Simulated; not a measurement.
# AgCl(001) slab, 2 layers: a soft mode frozen in, part 2 of 3

Wanted: the energy along a soft mode of AgCl(001) slab, 2 layers and the structure at the end.

DFT LDA, scalar-relativistic, plane waves, PAW; PAW set soft_1.

So far, highest frequency on the path or at a solved wavevector (cm⁻¹): step 2 (the dispersion) 212. Also lowest frequency on the path (cm⁻¹): step 2 -73.4.

**6. Relaxing from the distorted cell**

Starting from the lowest point found, all atoms and the cell are let go, so that strain and other modes of the same symmetry can join in.

Contents of input.yaml:

```yaml
crystal:
  lattice:
    - [2.4765125079, 2.4765125079, 0.0]
    - [-4.9530250158, 4.9530250158, 0.0]
    - [0.0, 0.0, 31.138867113]
  atoms:
    - { symbol: Ag, position: [-0.0056546411, 0.0, 0.22859081] }
    - { symbol: Ag, position: [0.0056546411, 0.5, 0.22859081] }
    - { symbol: Ag, position: [0.5091161807, 0.25, 0.2780107932] }
    - { symbol: Ag, position: [0.4908838193, 0.75, 0.2780107932] }
    - { symbol: Cl, position: [0.4086319293, 0.25, 0.1943477876] }
    - { symbol: Cl, position: [0.5913680707, 0.75, 0.1943477876] }
    - { symbol: Cl, position: [-0.0566743531, 0.5, 0.3122538156] }
    - { symbol: Cl, position: [0.0566743531, 0.0, 0.3122538156] }
  periodic: [true, true, false]
kpoints:
  mp_grid: { grid: [6, 4, 1] }
hamiltonian:
  xc: lda
  pseudopotentials: { kind: paw, paw: { folder: soft_1 }, xc_functional: pbe }
scf:
  occupations: { method: fixed }
output:
  forces: true
  stress: true
  eigenvalues: true
  write_density: true
  write_potential: true
  elf: true
  volumetric_format: npy
relax:
  adjacent_minimum: "off"
  f_tol: 0.002
  max_steps: 120
  cell: { stress_2d_tol: 0.005 }
```

The run is started by

```
> dft run input.yaml --threads 8 --pin off --max-ram 16384MiB --backend cpu --events-out ev --progress --plain --runs-dir out
```

Numbers of over 12 decimals in the logs are rounded to 6 here.

What it wrote:

```text
[...]
Crystal: 8 atoms, lattice volume = 763.913 Å³
Basis set: ecut = 420 eV, 14877 PW (Γ)
Bands: 63, of which v1, the nominal top of the filled ones, is band 52 counted from 1 (51 counted from 0)
Symmetry: 2 space group operations
[...]
k-points: 12 of 24 (time reversal used)
[...]
SCF iter   1: F=—  HF=-34012.549220 eV  |F-HF|=—  |Δ(HF+E_count)|=         —  Δρ=1.91e-2  dr2=4.78e0  ethr=3.10e-3  ⟨swp⟩=8.1  Hψ=3490  notcnv=0  defer=103
[...]
SCF iter  10: F=-34011.232854 eV  HF=-34011.232854 eV  |F-HF|=3.11e-9  |Δ(HF+E_count)|=   4.05e-8  Δρ=1.83e-6  dr2=2.93e-8  ethr=9.62e-11  ⟨swp⟩=42.8  Hψ=11359  notcnv=0
SCF 1 converged in 10 iterations: F = -34011.232854 eV  dr2 = 2.93e-8
[...]
relax step   1: F+E_penalty+E_count = -34011.23285433 eV  Δ(F+E_penalty+E_count) = +0.000e0 eV  max|allowed force component| = 1.270e-1 eV/Å  Δτ_max = 0.0000 Å  P = +0.770 N/m  Ω = 763.913 Å³  fix = [c, alpha, beta]  reactions: c +0.000 N/m; alpha +0.000 N/m/rad  (10 SCF iters, dr2 threshold 1.00e-7 eV, accepted)
Crystal: 8 atoms, lattice volume = 773.419 Å³
Basis set: ecut = 420 eV, 15089 PW (Γ)
[...]
iter 1 solved again at ethr=1.77e-6 eV; its pass at ethr=3.10e-3 eV (dr2=1.84e-3 eV) is discarded
[...]
SCF iter   6: F=-34011.248669 eV  HF=-34011.248669 eV  |F-HF|=1.23e-8  |Δ(HF+E_count)|=   4.36e-8  Δρ=2.88e-6  dr2=5.22e-8  ethr=5.38e-10  ⟨swp⟩=11.9  Hψ=7138  notcnv=0
SCF 2 converged in 6 iterations: F = -34011.248669 eV  dr2 = 5.22e-8
relax step   2: F+E_penalty+E_count = -34011.24866890 eV  Δ(F+E_penalty+E_count) = -1.581e-2 eV  max|allowed force component| = 7.565e-2 eV/Å  Δτ_max = 0.0283 Å  P = +0.047 N/m  Ω = 773.419 Å³  energy of the carried Pulay correction = -3.934e-4 eV  fix = [c, alpha, beta]  reactions: c +0.000 N/m; alpha +0.000 N/m/rad  (6 SCF iters, dr2 threshold 8.00e-7 eV, accepted)
Crystal: 8 atoms, lattice volume = 781.354 Å³
Basis set: ecut = 420 eV, 15225 PW (Γ)
[...]
SCF iter   8: F=-34011.263567 eV  HF=-34011.263567 eV  |F-HF|=1.53e-10  |Δ(HF+E_count)|=   1.91e-9  Δρ=2.90e-7  dr2=6.67e-10  ethr=1.25e-11  ⟨swp⟩=9.3  Hψ=5649  notcnv=0
SCF 3 converged in 8 iterations: F = -34011.263567 eV  dr2 = 6.67e-10
relax step   3: F+E_penalty+E_count = -34011.26356741 eV  Δ(F+E_penalty+E_count) = -1.490e-2 eV  max|allowed force component| = 8.061e-2 eV/Å  Δτ_max = 0.0535 Å  P = -0.231 N/m  Ω = 781.354 Å³  energy of the carried Pulay correction = -7.180e-4 eV  fix = [c, alpha, beta]  reactions: c +0.000 N/m; alpha +0.000 N/m/rad  (8 SCF iters, dr2 threshold 3.58e-7 eV, accepted)
[... from here on, the SCF cycles and remarks between the steps are left out ...]
relax step   4: F+E_penalty+E_count = -34011.31188352 eV  Δ(F+E_penalty+E_count) = -4.832e-2 eV  max|allowed force component| = 1.503e-1 eV/Å  Δτ_max = 0.1937 Å  P = -0.244 N/m  Ω = 803.105 Å³  energy of the carried Pulay correction = -1.591e-3 eV  fix = [c, alpha, beta]  reactions: c +0.000 N/m; alpha +0.000 N/m/rad  (9 SCF iters, dr2 threshold 4.06e-7 eV, accepted)
relax step   5: F+E_penalty+E_count = -34011.38161663 eV  Δ(F+E_penalty+E_count) = -6.973e-2 eV  max|allowed force component| = 1.913e-1 eV/Å  Δτ_max = 0.1926 Å  P = -0.047 N/m  Ω = 828.958 Å³  energy of the carried Pulay correction = -2.598e-3 eV  fix = [c, alpha, beta]  reactions: c +0.000 N/m; alpha +0.000 N/m/rad  (7 SCF iters, dr2 threshold 8.00e-7 eV, accepted)
relax step   6: F+E_penalty+E_count = -34011.46088106 eV  Δ(F+E_penalty+E_count) = -7.926e-2 eV  max|allowed force component| = 1.093e-1 eV/Å  Δτ_max = 0.1324 Å  P = +0.266 N/m  Ω = 839.749 Å³  energy of the carried Pulay correction = -3.008e-3 eV  fix = [c, alpha, beta]  reactions: c +0.000 N/m; alpha +0.000 N/m/rad  (7 SCF iters, dr2 threshold 8.00e-7 eV, accepted)
relax step   7: F+E_penalty+E_count = -34011.47206984 eV  Δ(F+E_penalty+E_count) = -1.119e-2 eV  max|allowed force component| = 2.465e-2 eV/Å  Δτ_max = 0.0391 Å  P = +0.027 N/m  Ω = 844.754 Å³  energy of the carried Pulay correction = -3.197e-3 eV  fix = [c, alpha, beta]  reactions: c +0.000 N/m; alpha +0.000 N/m/rad  (6 SCF iters, dr2 threshold 7.47e-7 eV, accepted)
relax step   8: F+E_penalty+E_count = -34011.47261290 eV  Δ(F+E_penalty+E_count) = -5.431e-4 eV  max|allowed force component| = 1.652e-2 eV/Å  Δτ_max = 0.0141 Å  P = -0.042 N/m  Ω = 845.970 Å³  energy of the carried Pulay correction = -3.243e-3 eV  fix = [c, alpha, beta]  reactions: c +0.000 N/m; alpha +0.000 N/m/rad  (6 SCF iters, dr2 threshold 3.80e-8 eV, accepted)
relax step   9: F+E_penalty+E_count = -34011.47274435 eV  Δ(F+E_penalty+E_count) = -1.315e-4 eV  max|allowed force component| = 7.408e-4 eV/Å  Δτ_max = 0.0050 Å  P = +0.006 N/m  Ω = 846.040 Å³  energy of the carried Pulay correction = -3.245e-3 eV  fix = [c, alpha, beta]  reactions: c +0.000 N/m; alpha +0.000 N/m/rad  (6 SCF iters, dr2 threshold 1.71e-8 eV, accepted)
relax step  10: F+E_penalty+E_count = -34011.47274082 eV  Δ(F+E_penalty+E_count) = +3.531e-6 eV  max|allowed force component| = 1.524e-4 eV/Å  Δτ_max = 0.0007 Å  P = +0.001 N/m  Ω = 846.219 Å³  energy of the carried Pulay correction = -3.252e-3 eV  fix = [c, alpha, beta]  reactions: c +0.000 N/m; alpha +0.000 N/m/rad  (7 SCF iters, dr2 threshold 4.32e-11 eV, accepted)
relax step  11: F+E_penalty+E_count = -34011.47274005 eV  Δ(F+E_penalty+E_count) = +7.685e-7 eV  max|allowed force component| = 3.316e-5 eV/Å  Δτ_max = 0.0001 Å  P = +0.000 N/m  Ω = 846.241 Å³  energy of the carried Pulay correction = -3.253e-3 eV  fix = [c, alpha, beta]  reactions: c +0.000 N/m; alpha +0.000 N/m/rad  (7 SCF iters, accepted)
relax step  12: F+E_penalty+E_count = -34011.47637723 eV  Δ(F+E_penalty+E_count) = -3.637e-3 eV  max|allowed force component| = 5.740e-4 eV/Å  Δτ_max = 0.0000 Å  P = +0.007 N/m  Ω = 846.241 Å³  fix = [c, alpha, beta]  reactions: c +0.000 N/m; alpha +0.000 N/m/rad  stress off target by 1.51e-2 N/m on what of the cell is left free  SCF on the basis re-selected at this cell (its energy is not comparable with the rows above)  (9 SCF iters)
relax step  13: F+E_penalty+E_count = -34011.47638126 eV  Δ(F+E_penalty+E_count) = -4.033e-6 eV  max|allowed force component| = 1.901e-4 eV/Å  Δτ_max = 0.0010 Å  P = +0.001 N/m  Ω = 846.546 Å³  energy of the carried Pulay correction = -1.151e-5 eV  fix = [c, alpha, beta]  reactions: c +0.000 N/m; alpha +0.000 N/m/rad  (6 SCF iters, dr2 threshold 3.04e-10 eV, accepted)
relax step  14: F+E_penalty+E_count = -34011.47637973 eV  Δ(F+E_penalty+E_count) = +1.531e-6 eV  max|allowed force component| = 1.228e-4 eV/Å  Δτ_max = 0.0005 Å  P = -0.002 N/m  Ω = 846.681 Å³  energy of the carried Pulay correction = -1.625e-5 eV  fix = [c, alpha, beta]  reactions: c +0.000 N/m; alpha +0.000 N/m/rad  (8 SCF iters, accepted)
[...]
SCF iter  10: F=-34011.476391 eV  HF=-34011.476391 eV  |F-HF|=1.46e-11  |Δ(HF+E_count)|=  1.09e-10  Δρ=1.16e-9  dr2=9.52e-15  ethr=1.00e-12  ⟨swp⟩=5.2  Hψ=2919  notcnv=0
SCF 15 converged in 10 iterations: F = -34011.476391 eV  dr2 = 9.52e-15
relax step  15: F+E_penalty+E_count = -34011.47639131 eV  Δ(F+E_penalty+E_count) = -1.158e-5 eV  max|allowed force component| = 1.245e-4 eV/Å  Δτ_max = 0.0000 Å  P = -0.002 N/m  Ω = 846.681 Å³  fix = [c, alpha, beta]  reactions: c +0.000 N/m; alpha +0.000 N/m/rad  stress off target by 2.06e-3 N/m on what of the cell is left free  SCF on the basis re-selected at this cell (its energy is not comparable with the rows above)  (10 SCF iters)
[...]
WARN: The output density's exchange-correlation potential varies sharply where the density is thin. Do not read a vacuum level from v_tot or v_xc, or from such a field of the output density. On a cell that repeats whose density bears no net charge and no dipole along the vacuum's axis use v_es (v_loc + v_h of the components); under efield.dipole_correction with no amplitude use v_es + v_field, which holds any externa [...]
SCF converged after 10 iterations
Free energy (F): -34011.476391 eV
[...]
Internal energy: -34011.476391 eV  (E = F + TS)
E sigma→0 (E₀):  -34011.476391 eV
Fermi energy:    -6.646210 eV
[...]
--- Forces (eV/Å), atoms counted from 1 ---
  atom   1  Ag    -0.00000563     0.00008569     0.00004261
  atom   2  Ag    -0.00008569     0.00000563     0.00004261
  atom   3  Ag     0.00001700    -0.00009791    -0.00000040
  atom   4  Ag     0.00009791    -0.00001700    -0.00000040
  atom   5  Cl     0.00007861    -0.00012145     0.00014583
  atom   6  Cl     0.00012145    -0.00007861     0.00014583
  atom   7  Cl    -0.00009208     0.00004235    -0.00010264
  atom   8  Cl    -0.00004235     0.00009208    -0.00010264
  max |Σ_I F_I| component: 1.71e-4 eV/Å
--- 2D stress c σ (N/m, compression-positive) ---
       -0.001792       0.000263       0.000000
        0.000263      -0.001792       0.000000
        0.000000       0.000000       0.000000
  P = ½ c Tr σ = -0.0018 N/m
--- Band table (eV; the first three rows and the last of 12) ---
  k-point 0: bands = [... 48 lower, -7.2460, -6.9911, -6.9744, -6.6462, -4.9782, -3.0655, -2.9514, -2.7059, ... 7 higher]
  k-point 1: bands = [... 48 lower, -7.3380, -7.1911, -6.9869, -6.7555, -4.6657, -3.5462, -2.4802, -1.9897, ... 7 higher]
  k-point 2: bands = [... 48 lower, -7.3937, -7.3937, -6.8851, -6.8851, -4.0869, -4.0869, -1.5644, -1.5644, ... 7 higher]
  k-point 11: bands = [... 48 lower, -7.4314, -7.4314, -6.8198, -6.8198, -2.7994, -2.7994, -2.6056, -2.6056, ... 7 higher]
  ° read free of the cell's end (the report's vacuum.weakly_bound_levels)
--- Relaxed structure (13 steps of the walk, 13 accepted, 2 SCFs on fresh bases) ---
  F+E_penalty+E_count = -34011.47639131 eV   max|allowed force component| = 1.245e-4 eV/Å   (the final SCF, on the basis selected at the relaxed cell)
  cell:  # Å, volume = 846.6809 Å³
    - [2.683666, 2.683666, 0.0]
    - [-5.065923, 5.065923, 0.0]
    - [0.0, 0.0, 31.138867113]
  atoms:
    - { symbol: Ag, position: [-0.106210, -0.023468, 0.229083] }
    - { symbol: Ag, position: [0.106210, 0.476532, 0.229083] }
    - { symbol: Ag, position: [0.606226, 0.273466, 0.277516] }
    - { symbol: Ag, position: [0.393774, 0.773466, 0.277516] }
    - { symbol: Cl, position: [0.360678, 0.188628, 0.199179] }
    - { symbol: Cl, position: [0.639322, 0.688628, 0.199179] }
    - { symbol: Cl, position: [-0.139332, 0.561374, 0.307424] }
    - { symbol: Cl, position: [0.139332, 0.061374, 0.307424] }
```

Wall time 2.5 min (8 threads of Arm Neoverse V1, shared host); peak memory 2.3 GiB; 19 min of CPU time.

Step by step:

| step | energy less that of the first step (eV) | largest force component (eV/Å) | volume (Å³) |
| --- | --- | --- | --- |
| 1 | 0.0000 | 0.1270 | 763.91 |
| 2 | -0.0158 | 0.0757 | 773.42 |
| 3 | -0.0307 | 0.0806 | 781.35 |
| 4 | -0.0790 | 0.1503 | 803.11 |
| 5 | -0.1488 | 0.1913 | 828.96 |
| 6 | -0.2280 | 0.1093 | 839.75 |
| 7 | -0.2392 | 0.0247 | 844.75 |
| 8 | -0.2398 | 0.0165 | 845.97 |
| 9 | -0.2399 | 0.0007 | 846.04 |
| 10 | -0.2399 | 0.0002 | 846.22 |
| 11 | -0.2399 | 0.0000 | 846.24 |
| 12* | -0.2435 | 0.0006 | 846.24 |
| 13 | -0.2435 | 0.0002 | 846.55 |
| 14 | -0.2435 | 0.0001 | 846.68 |
| 15* | -0.2435 | 0.0001 | 846.68 |

Relaxation steps marked * repeat the geometry before them on a plane-wave basis chosen anew for their cell, so energy and pressure can jump there.

Forces are held to the 2 operations that the run works with; a distortion that breaks them can't arise in this run.

| cell as run | before | after | change |
| --- | --- | --- | --- |
| a (Å) | 3.502 | 3.795 | +8.4 % |
| b (Å) | 7.005 | 7.164 | +2.3 % |

The atoms that moved most (Å, along periodic axes as changes of fractional coordinates times the final cell, across vacuum about the mean position):

| atom | dx | dy | dz | length |
| --- | --- | --- | --- | --- |
| Cl8 | -0.089 | 0.533 | -0.150 | 0.561 |
| Cl7 | -0.533 | 0.089 | -0.150 | 0.561 |
| Cl6 | 0.440 | -0.182 | 0.150 | 0.499 |
| Cl5 | 0.182 | -0.440 | 0.150 | 0.499 |
| Ag1 | -0.151 | -0.389 | 0.015 | 0.417 |
| Ag2 | 0.389 | 0.151 | 0.015 | 0.417 |
| Ag4 | -0.379 | -0.142 | -0.015 | 0.405 |
| Ag3 | 0.142 | 0.379 | -0.015 | 0.405 |

Numbers from this step:

```yaml
gap_on_the_k_mesh: 1.668 eV
area_per_atom: 3.399 Å²
```

Valence density in the bc plane at fractional x = 0.106, with atoms of Ag and Cl within 0.2 Å of it. It is the smooth field of the valence electrons, not physical close to the nuclei.

Values in units of 1e0 e/Å³, 13 rows by 16 columns, each cell a mean:
```
0.0 0.0 0.0 0.0 0.0 0.0 0.0 0.0 0.0 0.0 0.0 0.0 0.0 0.0 0.0 0.0
0.0 0.0 0.0 0.0 0.0 0.0 0.0 0.0 0.0 0.0 0.0 0.0 0.0 0.0 0.0 0.0
0.0 0.0 0.0 0.0 0.0 0.0 0.0 0.0 0.0 0.0 0.0 0.0 0.0 0.0 0.0 0.0
0.0 0.0 0.0 0.0 0.0 0.0 0.0 0.0 0.0 0.0 0.0 0.0 0.0 0.0 0.0 0.0
0.0 0.0 0.0 0.0 0.0 0.0 0.0 0.0 0.0 0.0 0.0 0.0 0.0 0.0 0.0 0.0
0.0 0.0 0.0 0.0 0.0 0.0 0.0 0.0 0.0 0.0 0.0 0.0 0.0 0.0 0.0 0.0
0.0 0.0 0.0 0.0 0.0 0.0 0.0 0.0 0.0 0.0 0.0 0.0 0.0 0.0 0.0 0.0
0.0 0.0 0.0 0.0 0.0 0.0 0.0 0.0 0.0 0.0 0.0 0.0 0.0 0.0 0.0 0.0
0.6 0.6 0.5 0.2 0.0 0.0 0.0 0.1 0.2 0.2 0.1 0.1 0.0 0.0 0.1 0.4
0.9 0.7 0.5 0.2 0.1 0.2 1.4 4.2 3.5 0.9 0.3 0.2 0.2 0.2 0.3 0.7
0.3 0.2 0.3 0.3 0.2 0.2 1.1 3.3 2.7 0.6 0.1 0.0 0.0 0.1 0.2 0.3
0.0 0.0 0.0 0.0 0.0 0.0 0.0 0.0 0.0 0.0 0.0 0.0 0.0 0.0 0.0 0.0
0.0 0.0 0.0 0.0 0.0 0.0 0.0 0.0 0.0 0.0 0.0 0.0 0.0 0.0 0.0 0.0
```
Columns run along b (7.2 Å), rows up along c (31.1 Å). Atoms in or near the plane, at fractional coordinates: Ag at (0.48, 0.23), Cl at (0.06, 0.31).

ELF in the bc plane at fractional x = 0.106, with atoms of Ag and Cl within 0.2 Å of it. It is the smooth field of the valence electrons, not physical close to the nuclei.

Ten even steps from '0' (0.00) to '9' (0.84), each cell a mean:
```
00000000000000000000
00000000000000000000
00000000000000000000
00000000000000000000
00000000000000000000
00000000000000000000
00000000000000000000
00000000000000000000
00000000000000000000
00000000000000000000
00000000000000000000
00000000000000000000
00000000000000000000
00000000000000000000
00000000000000000000
77753000134542000136
87898200379985211279
45532011233321122123
32244323577531001234
13688731122100000011
00122100000000000000
00000000000000000000
00000000000000000000
00000000000000000000
```
Columns run along b (7.2 Å), rows up along c (31.1 Å). Atoms in or near the plane, at fractional coordinates: Ag at (0.48, 0.23), Cl at (0.06, 0.31).

Electrostatic potential energy in the bc plane at fractional x = 0.106, with atoms of Ag and Cl within 0.2 Å of it. With pseudopotentials it is smooth inside the atoms' cores, unlike the true potential.

Ten even steps from '_' (-15 eV) to '@' (0 eV), each cell a mean:
```
@@@@@@@@@@@@@@@@@@@@@@@@@@@@@@@@@@@@@@@@
@@@@@@@@@@@@@@@@@@@@@@@@@@@@@@@@@@@@@@@@
@@@@@@@@@@@@@@@@@@@@@@@@@@@@@@@@@@@@@@@@
@@@@@@@@@@@@@@@@@@@@@@@@@@@@@@@@@@@@@@@@
@@@@@@@@@@@@@@@@@@@@@@@@@@@@@@@@@@@@@@@@
@@@@@@@@@@@@@@@@@@@@@@@@@@@@@@@@@@@@@@@@
@@@@@@@@@@@@@@@@@@@@@@@@@@@@@@@@@@@@@@@@
@@@@@@@@@@@@@@@@@@@@@@@@@@@@@@@@@@@@@@@@
@@@@@@@@@@@@@@@@@@@@@@@@@@@@@@@@@@@@@@@@
@@@@@@@@@@@@@@@@@@@@@@@@@@@@@@@@@@@@@@@@
@@@@@@@@@@@@@@@@@@@@@@@@@@@@@@@@@@@@@@@@
@@@@@@@@@@@@@@@@@@@@@@@@@@@@@@@@@@@@@@@@
@@@@@@@@@@@@@@@@@@@@@@@@@@@@@@@@@@@@@@@@
@@@@@@@@@@@@@@@@@@@@@@@@@@@@@@@@@@@@@@@@
@@@@@@@@@@@@@@@@@@@@@@@@@@@@@@@@@@@@@@@@
######%%@@@@@@@@@@@@@@@@@@@@@@@@@@@@@@@@
______..**%%@@@@%%##++==++##########**__
====++##%%%%%%**++======******++++****++
__::++**####++__________::**%%%%##++..__
%%%%##****##%%##******##%%@@@@@@@@%%%%%%
@@@@@@@@@@@@@@@@@@@@@@@@@@@@@@@@@@@@@@@@
@@@@@@@@@@@@@@@@@@@@@@@@@@@@@@@@@@@@@@@@
@@@@@@@@@@@@@@@@@@@@@@@@@@@@@@@@@@@@@@@@
@@@@@@@@@@@@@@@@@@@@@@@@@@@@@@@@@@@@@@@@
```
Columns run along b (7.2 Å; values clipped at the 3rd and 97th percentile), rows up along c (31.1 Å). Atoms in or near the plane, at fractional coordinates: Ag at (0.48, 0.23), Cl at (0.06, 0.31).

The distorted start has space group Pc; the relaxation ends in P2_1/c.

**7. The new phase in its own primitive cell**

The relaxed structure is symmetrised, reduced to its primitive cell and relaxed tightly, as its phonons need.

Contents of input.yaml:

```yaml
crystal:
  lattice:
    - [2.6836655097, 2.6836655097, 0.0]
    - [-5.0659226745, 5.0659226745, 0.0]
    - [0.0, 0.0, 31.138867113]
  atoms:
    - { symbol: Ag, position: [-0.106210286, -0.0234683296, 0.2290833331] }
    - { symbol: Ag, position: [0.106210286, 0.4765316704, 0.2290833331] }
    - { symbol: Ag, position: [0.6062262879, 0.2734663843, 0.2775163883] }
    - { symbol: Ag, position: [0.3937737121, 0.7734663843, 0.2775163883] }
    - { symbol: Cl, position: [0.360677902, 0.1886280037, 0.1991790018] }
    - { symbol: Cl, position: [0.639322098, 0.6886280037, 0.1991790018] }
    - { symbol: Cl, position: [-0.1393320822, 0.5613739416, 0.3074244832] }
    - { symbol: Cl, position: [0.1393320822, 0.0613739416, 0.3074244832] }
  periodic: [true, true, false]
kpoints:
  mp_grid: { grid: [6, 4, 1] }
hamiltonian:
  xc: lda
  pseudopotentials: { kind: paw, paw: { folder: soft_1 }, xc_functional: pbe }
scf:
  occupations: { method: fixed }
output:
  forces: true
  stress: true
  eigenvalues: true
relax:
  adjacent_minimum: "off"
  f_tol: 0.001
  max_steps: 60
  cell: { stress_2d_tol: 0.002 }
```

What it wrote:

```text
[...]
atoms:
    - { symbol: Ag, position: [-0.106215, -0.023469, 0.229085] }
    - { symbol: Ag, position: [0.106215, 0.476531, 0.229085] }
    - { symbol: Ag, position: [0.606215, 0.273469, 0.277517] }
    - { symbol: Ag, position: [0.393785, 0.773469, 0.277517] }
    - { symbol: Cl, position: [0.360677, 0.188623, 0.199178] }
    - { symbol: Cl, position: [0.639323, 0.688623, 0.199178] }
    - { symbol: Cl, position: [-0.139323, 0.561377, 0.307424] }
    - { symbol: Cl, position: [0.139323, 0.061377, 0.307424] }
[key lines of the parts left out:]
SCF converged after 12 iterations
Free energy (F): -34011.476391 eV
Fermi energy:    -6.646152 eV
P = ½ c Tr σ = -0.0004 N/m
```

Run time: 28 s. Hardware: 8 threads; peak memory 2.4 GiB.

Little changed from the start: no atom moved by 0.005 Å and no cell edge by 0.1 %.

This step gave:

```
direct gap on mesh : 1.668 eV
```

The largest force component left is 0.066 meV/Å, within the tolerances set.

[end of part 2 of 3]

[Logs are printed without paths, hosts, clocks, repeated set-up lines and the standing remarks that a program may print on its own settings, such as how far it seeks lower states.]

[Hosts, paths, dates, database ids (printed as entryN), source tags and the programs' standing remarks are cut or masked in the printed files.]
